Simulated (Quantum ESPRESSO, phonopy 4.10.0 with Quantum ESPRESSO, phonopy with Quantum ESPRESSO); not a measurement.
# WSe2, 3 layers: zone-centre modes from displaced atoms

Is this structure of WSe2, 3 layers stable at the zone centre?

Program: Quantum ESPRESSO 7.5. Level of theory: DFT LDA, plane waves, GBRV ultrasoft pseudopotentials (first level). Results are calculated unless marked as measured.

## (1) Starting point

The cell holds 9 atoms: 3 W and 6 Se. Its edges and angles: a = 3.280 Å, b = 3.280 Å, c = 31.320 Å, α = 90.0°, β = 90.0°, γ = 120.0°. Vacuum lies along c.

## (2) The level's own cell, Quantum ESPRESSO LDA

A level has its own equilibrium cell, which is sought here; levels that aren't relaxed below take the first one's cell. Plane waves with GBRV ultrasoft potentials: the basis doesn't move with the atoms and converges with the cutoff.

Input file relax.py:

```python
import os
import numpy as np
from ase.io import read, write
from ase.calculators.espresso import Espresso, EspressoProfile
from ase.constraints import FixSymmetry
from ase.optimize import BFGS
from ase.filters import FrechetCellFilter

def calculator(label):
    return Espresso(profile=EspressoProfile(command='mpirun -n 16 pw.x -nk 16', pseudo_dir=os.path.abspath('pseudo')), directory=label,
                    pseudopotentials={'W': 'W.upf', 'Se': 'Se.upf'}, kpts=(9, 9, 1),
                    input_data=dict(ecutwfc=54.0, ecutrho=324.0, occupations='smearing', smearing='gaussian', degauss=0.002, conv_thr=1e-10,
                                    mixing_beta=0.7, electron_maxstep=200, tprnfor=True, tstress=True))

atoms = read('POSCAR')
atoms.set_constraint(FixSymmetry(atoms, symprec=1e-3))
atoms.calc = calculator('relax')
opt = BFGS(FrechetCellFilter(atoms, mask=[1, 1, 0, 0, 0, 1]), trajectory='relax.traj')
if not opt.run(fmax=0.002, steps=80):
    raise RuntimeError('relaxation not converged')
print('cell', atoms.cell.cellpar().round(4), 'volume per atom', round(atoms.get_volume() / len(atoms), 4))
```

Input file POSCAR:

```
W  Se
 1.0000000000000000
     1.6399999999999999   -2.8405633244129582    0.0000000000000000
     1.6399999999999999    2.8405633244129582    0.0000000000000000
     0.0000000000000000    0.0000000000000000   31.3200000000000003
 W   Se 
   3   6
Direct
  0.3333333333333333  0.6666666666666666  0.2931034482758620
  0.6666666666666666  0.3333333333333333  0.5000000000000000
  0.3333333333333333  0.6666666666666666  0.7068965517241380
  0.6666666666666666  0.3333333333333333  0.3467432950191571
  0.6666666666666666  0.3333333333333333  0.2394636015325671
  0.3333333333333333  0.6666666666666666  0.5536398467432950
  0.3333333333333333  0.6666666666666666  0.4463601532567050
  0.6666666666666666  0.3333333333333333  0.7605363984674330
  0.6666666666666666  0.3333333333333333  0.6532567049808430
```

Command:

```sh
$ python relax.py
```

Output:

```text
[banners, grids, parts of the stress and lines that vanish by symmetry left out]
[clock times left out]
Step          Energy          fmax
BFGS:    0   -10030.430737        0.447707
BFGS:    1   -10030.447217        0.381849
BFGS:    2   -10030.469619        0.163004
BFGS:    3   -10030.470826        0.155897
[...]
BFGS:   17   -10030.483735        0.006713
BFGS:   18   -10030.483728        0.001114
cell [  3.2495   3.2495  31.32    90.      90.     120.    ] volume per atom 31.823
```

Wall time 12 min (16 MPI ranks of Arm Neoverse V1, shared host); 3.3 h of CPU time.

The steps of the relaxation:

| step | energy less that of the first step (eV) | largest force (eV/Å) | volume (Å³) |
| --- | --- | --- | --- |
| 1 | 0.0000 | 0.4427 | 291.81 |
| 2 | -0.0165 | 0.3104 | 291.40 |
| 3 | -0.0389 | 0.0849 | 289.93 |
| 4 | -0.0401 | 0.0760 | 289.75 |
| 5 | -0.0493 | 0.1548 | 286.98 |
| 6 | -0.0503 | 0.0919 | 286.42 |
| 7 | -0.0506 | 0.0142 | 286.14 |
| 8 | -0.0506 | 0.0115 | 286.16 |
| 9 | -0.0507 | 0.0240 | 286.21 |
| 10 | -0.0507 | 0.0405 | 286.28 |
| 11 | -0.0509 | 0.0640 | 286.38 |
| 12 | -0.0513 | 0.0886 | 286.50 |
| 13 | -0.0519 | 0.0994 | 286.61 |
| 14 | -0.0525 | 0.0725 | 286.61 |
| 15 | -0.0529 | 0.0475 | 286.49 |
| 16 | -0.0530 | 0.0233 | 286.39 |
| 17 | -0.0530 | 0.0124 | 286.37 |
| 18 | -0.0530 | 0.0067 | 286.38 |
| 19 | -0.0530 | 0.0011 | 286.41 |

| cell as run | before | after | change |
| --- | --- | --- | --- |
| a (Å) | 3.280 | 3.249 | -0.9 % |
| b (Å) | 3.280 | 3.249 | -0.9 % |

The atoms that moved most (Å, along periodic axes as changes of fractional coordinates times the final cell, across vacuum about the mean position):

| atom | dx | dy | dz | length |
| --- | --- | --- | --- | --- |
| Se8 | 0.000 | 0.000 | -0.092 | 0.092 |
| Se5 | 0.000 | 0.000 | 0.092 | 0.092 |
| W1 | 0.000 | 0.000 | 0.078 | 0.078 |
| W3 | 0.000 | 0.000 | -0.078 | 0.078 |
| Se9 | 0.000 | 0.000 | -0.068 | 0.068 |
| Se4 | 0.000 | 0.000 | 0.068 | 0.068 |
| Se7 | 0.000 | 0.000 | 0.010 | 0.010 |
| Se6 | 0.000 | 0.000 | -0.010 | 0.010 |

The relaxed structure:

```cif
data_structure
_symmetry_space_group_name_H-M 'P 1'
_symmetry_Int_Tables_number 1
_cell_length_a 3.2495
_cell_length_b 3.2495
_cell_length_c 31.3200
_cell_angle_alpha 90.000
_cell_angle_beta 90.000
_cell_angle_gamma 120.000
_cell_volume 286.41
loop_
_atom_site_label
_atom_site_type_symbol
_atom_site_fract_x
_atom_site_fract_y
_atom_site_fract_z
_atom_site_occupancy
W1 W 0.33333 0.66667 0.29560 1
W2 W 0.66667 0.33333 0.50000 1
W3 W 0.33333 0.66667 0.70440 1
Se4 Se 0.66667 0.33333 0.34892 1
Se5 Se 0.66667 0.33333 0.24239 1
Se6 Se 0.33333 0.66667 0.55331 1
Se7 Se 0.33333 0.66667 0.44669 1
Se8 Se 0.66667 0.33333 0.75761 1
Se9 Se 0.66667 0.33333 0.65108 1
```

Worked out from the results:

```
area per atom : 1.016 Å²
```

The cutoff is raised for this step, since the stress converges more slowly than the forces and a low one would shrink the cell.

## (3) Displaced cells, Quantum ESPRESSO LDA (own cell)

At the zone centre all cells move alike, so single atoms of the unit cell are moved, by 0.02 Å along the few directions that symmetry leaves unlike. In this tall cell the chosen directions point almost along c, so the in-plane shifts are only some thousandths of an Å and the in-plane and shear modes carry more noise.

Input file forces.py:

```python
import os
import numpy as np
from ase.io import read, write
from ase.calculators.espresso import Espresso, EspressoProfile
from glob import glob

def calculator(label):
    return Espresso(profile=EspressoProfile(command='mpirun -n 16 pw.x -nk 16', pseudo_dir=os.path.abspath('pseudo')), directory=label,
                    pseudopotentials={'W': 'W.upf', 'Se': 'Se.upf'}, kpts=(9, 9, 1),
                    input_data=dict(ecutwfc=40.0, ecutrho=240.0, occupations='smearing', smearing='gaussian', degauss=0.002, conv_thr=1e-10,
                                    mixing_beta=0.7, electron_maxstep=200, tprnfor=True, tstress=False))

forces = []
for name in sorted(glob('POSCAR-*')):
    atoms = read(name, format='vasp')
    atoms.calc = calculator(name.replace('POSCAR', 'disp'))
    forces.append(atoms.get_forces())
    print(name, 'energy', round(atoms.get_potential_energy(), 6), 'eV  largest force', round(float(abs(forces[-1]).max()), 5), 'eV/A', flush=True)
np.save('forces.npy', np.array(forces))
```

Input file POSCAR:

```
W  Se
 1.0000000000000000
     1.6247453262813487   -2.8141414544793690    0.0000000000000000
     1.6247453262813487    2.8141414544793690    0.0000000000000000
     0.0000000000000000    0.0000000000000000   31.3200000000000003
 W   Se 
   3   6
Direct
  0.3333333333333333  0.6666666666666666  0.2955952000000000
  0.6666666666666666  0.3333333333333333  0.5000000000000000
  0.3333333333333333  0.6666666666666666  0.7044048000000002
  0.6666666666666666  0.3333333333333333  0.3489179000000000
  0.6666666666666666  0.3333333333333333  0.2423893000000000
  0.3333333333333333  0.6666666666666666  0.5533114000000001
  0.3333333333333333  0.6666666666666666  0.4466886000000000
  0.6666666666666666  0.3333333333333333  0.7576107000000000
  0.6666666666666666  0.3333333333333333  0.6510821000000000
```

Input file displace.py:

```python
import phonopy
from phonopy.interface.calculator import read_crystal_structure, write_supercells_with_displacements

cell, info = read_crystal_structure('POSCAR', interface_mode='vasp')
ph = phonopy.Phonopy(cell, supercell_matrix=[1, 1, 1], primitive_matrix='P')
ph.generate_displacements(distance=0.02)
write_supercells_with_displacements('vasp', ph.supercell, ph.supercells_with_displacements)
ph.save('phonopy_disp.yaml')
print(len(ph.supercells_with_displacements), 'displaced supercells of', len(ph.supercell), 'atoms')
```

Command:

```sh
$ python displace.py
$ python forces.py
```

Output:

```text
[banners, grids, parts of the stress and lines that vanish by symmetry left out]
POSCAR-001 energy -10030.240031 eV  largest force 0.60489 eV/A
POSCAR-002 energy -10030.240038 eV  largest force 0.6035 eV/A
[...]
POSCAR-008 energy -10030.242931 eV  largest force 0.32241 eV/A
POSCAR-009 energy -10030.242662 eV  largest force 0.34597 eV/A
```

Run time: 10 min. Hardware: 16 MPI ranks; 2.7 h of CPU time.

The largest force components lie between 0.32 and 0.60 eV/Å. The forces are taken at 40 Ry, well under the cutoff of the relaxation, so they carry a larger basis error.

## (4) Force constants by phonopy, Quantum ESPRESSO LDA (own cell)

Forces over shifts give the constants, symmetry fills in the rest, and the drift of the forces is removed so that the acoustic modes vanish at Γ.

Input file phonons.py:

```python
import numpy as np
import phonopy

ph = phonopy.load('phonopy_disp.yaml', produce_fc=False, is_nac=False)
f = np.load('forces.npy')
ph.forces = f - f.mean(axis=1, keepdims=True)
ph.produce_force_constants()
ph.symmetrize_force_constants()
ph.run_qpoints([[0, 0, 0]])
print('THz', np.round(ph.qpoints.frequencies[0], 3))
ph.set_irreps([0, 0, 0], degeneracy_tolerance=0.05)
ph.show_irreps()
```

Command:

```sh
$ python phonons.py
```

Output:

```text
THz [-0.     0.     0.     0.383  0.383  0.584  0.661  0.661  1.003  5.256
  5.256  5.278  5.278  5.295  5.295  7.456  7.456  7.487  7.487  7.487
  7.487  7.513  7.545  7.573  9.299  9.344  9.345]

-------------------------------
  Irreducible representations
-------------------------------
q-point: [0. 0. 0.]
Point group: -6m2
Point group at q-point: -6m2

Original rotation matrices:

     1         2         3         4         5         6
 --------  --------  --------  --------  --------  --------
  1  0  0  -1  1  0   0 -1  0   1  0  0  -1  1  0   0 -1  0
  0  1  0  -1  0  0   1 -1  0   0  1  0  -1  0  0   1 -1  0
  0  0  1   0  0 -1   0  0  1   0  0 -1   0  0  1   0  0 -1

     7         8         9        10        11        12
 --------  --------  --------  --------  --------  --------
  0 -1  0   1  0  0  -1  1  0   0 -1  0   1  0  0  -1  1  0
 -1  0  0   1 -1  0   0  1  0  -1  0  0   1 -1  0   0  1  0
  0  0 -1   0  0  1   0  0 -1   0  0  1   0  0 -1   0  0  1

Transformation matrix:

 1.000 -0.000  0.000
-0.000  1.000  0.000
 0.000  0.000  1.000

Rotation matrices after transformation matrix:

     E        S3        C3        sgh       C3        S3
 --------  --------  --------  --------  --------  --------
  1  0  0  -1  1  0   0 -1  0   1  0  0  -1  1  0   0 -1  0
  0  1  0  -1  0  0   1 -1  0   0  1  0  -1  0  0   1 -1  0
  0  0  1   0  0 -1   0  0  1   0  0 -1   0  0  1   0  0 -1

    C'2       sgv       C'2       sgv       C'2       sgv
 --------  --------  --------  --------  --------  --------
  0 -1  0   1  0  0  -1  1  0   0 -1  0   1  0  0  -1  1  0
 -1  0  0   1 -1  0   0  1  0  -1  0  0   1 -1  0   0  1  0
  0  0 -1   0  0  1   0  0 -1   0  0  1   0  0 -1   0  0  1

Character table:

  1 (  -0.000): Not found. Try adjusting tolerance value in IRREPS.
    ( 3,   0.0) ( 2, 180.0) ( 0,   0.0) ( 1,   0.0) ( 0,   0.0) ( 2, 180.0)
    ( 1, 180.0) ( 1,   0.0) ( 1, 180.0) ( 1,   0.0) ( 1, 180.0) ( 1,   0.0)

  4 (   0.383): E''
    ( 2,   0.0) ( 1,   0.0) ( 1, 180.0) ( 2, 180.0) ( 1, 180.0) ( 1,   0.0)
    ( 0,   0.0) ( 0,   0.0) ( 0,   0.0) ( 0,   0.0) ( 0,   0.0) ( 0,   0.0)

  6 (   0.584): A1'
    ( 1,   0.0) ( 1,   0.0) ( 1,   0.0) ( 1,   0.0) ( 1,   0.0) ( 1,   0.0)
    ( 1,   0.0) ( 1,   0.0) ( 1,   0.0) ( 1,   0.0) ( 1,   0.0) ( 1,   0.0)

  7 (   0.661): E'
    ( 2,   0.0) ( 1, 180.0) ( 1, 180.0) ( 2,   0.0) ( 1, 180.0) ( 1, 180.0)
    ( 0,   0.0) ( 0,   0.0) ( 0,   0.0) ( 0,   0.0) ( 0,   0.0) ( 0,   0.0)

  9 (   1.003): A2''
    ( 1,   0.0) ( 1, 180.0) ( 1,   0.0) ( 1, 180.0) ( 1,   0.0) ( 1, 180.0)
    ( 1, 180.0) ( 1,   0.0) ( 1, 180.0) ( 1,   0.0) ( 1, 180.0) ( 1,   0.0)

 10 (   5.256): Not found. Try adjusting tolerance value in IRREPS.
    ( 6,   0.0) ( 1,   0.0) ( 3, 180.0) ( 2, 180.0) ( 3, 180.0) ( 1,   0.0)
    ( 0,   0.0) ( 0,   0.0) ( 0,   0.0) ( 0,   0.0) ( 0,   0.0) ( 0,   0.0)

 16 (   7.456): Not found. Try adjusting tolerance value in IRREPS.
    ( 9,   0.0) ( 0,   0.0) ( 0,   0.0) ( 3,   0.0) ( 0,   0.0) ( 0,   0.0)
    ( 1,   0.0) ( 3,   0.0) ( 1,   0.0) ( 3,   0.0) ( 1,   0.0) ( 3,   0.0)

 25 (   9.299): Not found. Try adjusting tolerance value in IRREPS.
    ( 3,   0.0) ( 1, 180.0) ( 3,   0.0) ( 1, 180.0) ( 3,   0.0) ( 1, 180.0)
    ( 1, 180.0) ( 3,   0.0) ( 1, 180.0) ( 3,   0.0) ( 1, 180.0) ( 3,   0.0)
```

Numbers from this step:

```yaml
highest_optical_zone_centre_mode_no_lo_to_term: 311.7 cm⁻¹
lowest_optical_zone_centre_mode: 12.76 cm⁻¹
```

No LO-TO term; unit eigenvectors of the mass-weighted matrix. Modes at Γ, with each element's share of the kinetic energy:

| mode | frequency (cm⁻¹) | W % | Se % |
| --- | --- | --- | --- |
| 1 | 0.0 | 54 | 46 |
| 2 | 0.0 | 54 | 46 |
| 3 | 0.0 | 54 | 46 |
| 4 | 12.8 | 54 | 46 |
| 5 | 12.8 | 54 | 46 |
| 6 | 19.5 | 54 | 46 |
| 7 | 22.1 | 54 | 46 |
| 8 | 22.1 | 54 | 46 |
| 9 | 33.5 | 54 | 46 |
| 10 | 175.3 | 0 | 100 |
| 11 | 175.3 | 0 | 100 |
| 12 | 176.1 | 0 | 100 |
| 13 | 176.1 | 0 | 100 |
| 14 | 176.6 | 0 | 100 |
| 15 | 176.6 | 0 | 100 |
| 16 | 248.7 | 46 | 54 |
| 17 | 248.7 | 46 | 54 |
| 18 | 249.7 | 46 | 54 |
| 19 | 249.7 | 46 | 54 |
| 20 | 249.7 | 46 | 54 |
| 21 | 249.7 | 46 | 54 |
| 22 | 250.6 | 0 | 100 |
| 23 | 251.7 | 0 | 100 |
| 24 | 252.6 | 0 | 100 |
| 25 | 310.2 | 46 | 54 |
| 26 | 311.7 | 46 | 54 |
| 27 | 311.7 | 46 | 54 |

Displacements in mode 4 (12.8 cm⁻¹), the largest set to 1:
```
W1   0.45  0.99  0.00
W2   0.00  0.00  0.00
W3  -0.45 -0.99  0.00
Se4  0.45  0.99  0.00
Se5  0.45  1.00  0.00
Se6 -0.01 -0.02  0.00
Se7  0.01  0.02  0.00
Se8 -0.45 -1.00  0.00
Se9 -0.45 -0.99  0.00
```

Displacements in mode 10 (175.3 cm⁻¹), the largest set to 1:
```
W1  -0.01  0.00  0.00
W2   0.00  0.00  0.00
W3   0.01  0.00  0.00
Se4  0.62  0.10  0.00
Se5 -0.61 -0.10  0.00
Se6 -1.00 -0.17  0.00
Se7  1.00  0.17  0.00
Se8  0.61  0.10  0.00
Se9 -0.62 -0.10  0.00
```

The lowest optical mode at Γ lies at 13 cm⁻¹. The 6 lowest optical modes, in which whole layers slide or breathe, lie at 13, 19, 22 and 33 cm⁻¹.

## (5) The level's own cell, Quantum ESPRESSO PBEsol

A level has its own equilibrium cell, which is sought here; levels that aren't relaxed below take the first one's cell. Plane waves with GBRV ultrasoft potentials: the basis doesn't move with the atoms and converges with the cutoff.

The potential files change with the level, under the same file names as before.

This step: DFT PBEsol, plane waves, GBRV ultrasoft pseudopotentials (Quantum ESPRESSO 7.5).

relax.py is that of step 2.

POSCAR is that of step 3.

Command:

```sh
$ python relax.py
```

Output:

```text
[banners, grids, parts of the stress and lines that vanish by symmetry left out]
[clock times left out]
Step          Energy          fmax
BFGS:    0   -10032.137217        0.316991
BFGS:    1   -10032.144053        0.270514
BFGS:    2   -10032.153862        0.128704
BFGS:    3   -10032.154771        0.111885
[...]
BFGS:   18   -10032.173798        0.006024
BFGS:   19   -10032.173791        0.001047
cell [  3.2707   3.2707  31.32    90.      90.     120.    ] volume per atom 32.2398
```

Elapsed: 15 min, on 16 MPI ranks.

The steps of the relaxation:

| step | energy less that of the first step (eV) | largest force (eV/Å) | volume (Å³) |
| --- | --- | --- | --- |
| 1 | 0.0000 | 0.2846 | 286.41 |
| 2 | -0.0068 | 0.1991 | 286.69 |
| 3 | -0.0166 | 0.0732 | 287.70 |
| 4 | -0.0176 | 0.0894 | 287.93 |
| 5 | -0.0231 | 0.1375 | 289.76 |
| 6 | -0.0250 | 0.0990 | 290.62 |
| 7 | -0.0256 | 0.0392 | 290.90 |
| 8 | -0.0257 | 0.0260 | 290.85 |
| 9 | -0.0258 | 0.0334 | 290.77 |
| 10 | -0.0260 | 0.0568 | 290.65 |
| 11 | -0.0266 | 0.0892 | 290.47 |
| 12 | -0.0277 | 0.1246 | 290.24 |
| 13 | -0.0299 | 0.1599 | 290.01 |
| 14 | -0.0326 | 0.1473 | 289.95 |
| 15 | -0.0349 | 0.1202 | 290.11 |
| 16 | -0.0361 | 0.0897 | 290.28 |
| 17 | -0.0364 | 0.0461 | 290.31 |
| 18 | -0.0366 | 0.0184 | 290.24 |
| 19 | -0.0366 | 0.0060 | 290.18 |
| 20 | -0.0366 | 0.0010 | 290.16 |

| cell as run | before | after | change |
| --- | --- | --- | --- |
| a (Å) | 3.249 | 3.271 | +0.7 % |
| b (Å) | 3.249 | 3.271 | +0.7 % |

The atoms that moved most (Å, along periodic axes as changes of fractional coordinates times the final cell, across vacuum about the mean position):

| atom | dx | dy | dz | length |
| --- | --- | --- | --- | --- |
| Se8 | 0.000 | 0.000 | 0.208 | 0.208 |
| Se5 | 0.000 | 0.000 | -0.208 | 0.208 |
| W1 | 0.000 | 0.000 | -0.200 | 0.200 |
| W3 | 0.000 | 0.000 | 0.200 | 0.200 |
| Se4 | 0.000 | 0.000 | -0.194 | 0.194 |
| Se9 | 0.000 | 0.000 | 0.194 | 0.194 |
| Se7 | 0.000 | 0.000 | -0.006 | 0.006 |
| Se6 | 0.000 | 0.000 | 0.006 | 0.006 |

The relaxed structure:

```
W Se
1.0
     1.63535   -2.83251    0.00000
     1.63535    2.83251    0.00000
     0.00000    0.00000   31.32000
W Se
3 6
Direct
  0.33333 0.66667 0.28920
  0.66667 0.33333 0.50000
  0.33333 0.66667 0.71080
  0.66667 0.33333 0.34272
  0.66667 0.33333 0.23575
  0.33333 0.66667 0.55351
  0.33333 0.66667 0.44649
  0.66667 0.33333 0.76425
  0.66667 0.33333 0.65728
```

Worked out from the results:

| Property | Result |
| --- | --- |
| area per atom | 1.029 Å² |

The cutoff is raised for this step, since the stress converges more slowly than the forces and a low one would shrink the cell.

## (6) Displaced cells, Quantum ESPRESSO PBEsol (own cell)

In this tall cell the chosen directions point almost along c, so the in-plane shifts are only some thousandths of an Å and the in-plane and shear modes carry more noise.

forces.py is that of step 3.

Input file POSCAR:

```
W  Se
 1.0000000000000000
     1.6353509652987748   -2.8325109601042864    0.0000000000000000
     1.6353509652987748    2.8325109601042864    0.0000000000000000
     0.0000000000000000    0.0000000000000000   31.3200000000000003
 W   Se 
   3   6
Direct
  0.3333333333333333  0.6666666666666666  0.2891959000000001
  0.6666666666666666  0.3333333333333333  0.5000000000000000
  0.3333333333333333  0.6666666666666666  0.7108041000000002
  0.6666666666666666  0.3333333333333333  0.3427170000000000
  0.6666666666666666  0.3333333333333333  0.2357519000000000
  0.3333333333333333  0.6666666666666666  0.5535084000000000
  0.3333333333333333  0.6666666666666666  0.4464916000000000
  0.6666666666666666  0.3333333333333333  0.7642481000000000
  0.6666666666666666  0.3333333333333333  0.6572830000000000
```

displace.py is that of step 3.

Command:

```sh
$ python displace.py
$ python forces.py
```

Output:

```text
[banners, grids, parts of the stress and lines that vanish by symmetry left out]
POSCAR-001 energy -10031.937069 eV  largest force 0.58942 eV/A
POSCAR-002 energy -10031.937025 eV  largest force 0.59153 eV/A
[...]
POSCAR-008 energy -10031.939881 eV  largest force 0.31132 eV/A
POSCAR-009 energy -10031.939536 eV  largest force 0.33875 eV/A
```

Wall time 11 min (16 MPI ranks).

The largest force components lie between 0.31 and 0.59 eV/Å. The forces are taken at 40 Ry, well under the cutoff of the relaxation, so they carry a larger basis error.

[end of part 1 of 2]

[Host names and launcher messages were left out of these logs when they were recorded.]

[Logs are printed without paths, hosts, clocks, repeated set-up lines and the standing remarks that a program may print on its own settings, such as how far it seeks lower states.]

[Hosts, paths, dates, database ids (printed as entryN), source tags and the programs' standing remarks are cut or masked in the printed files.]
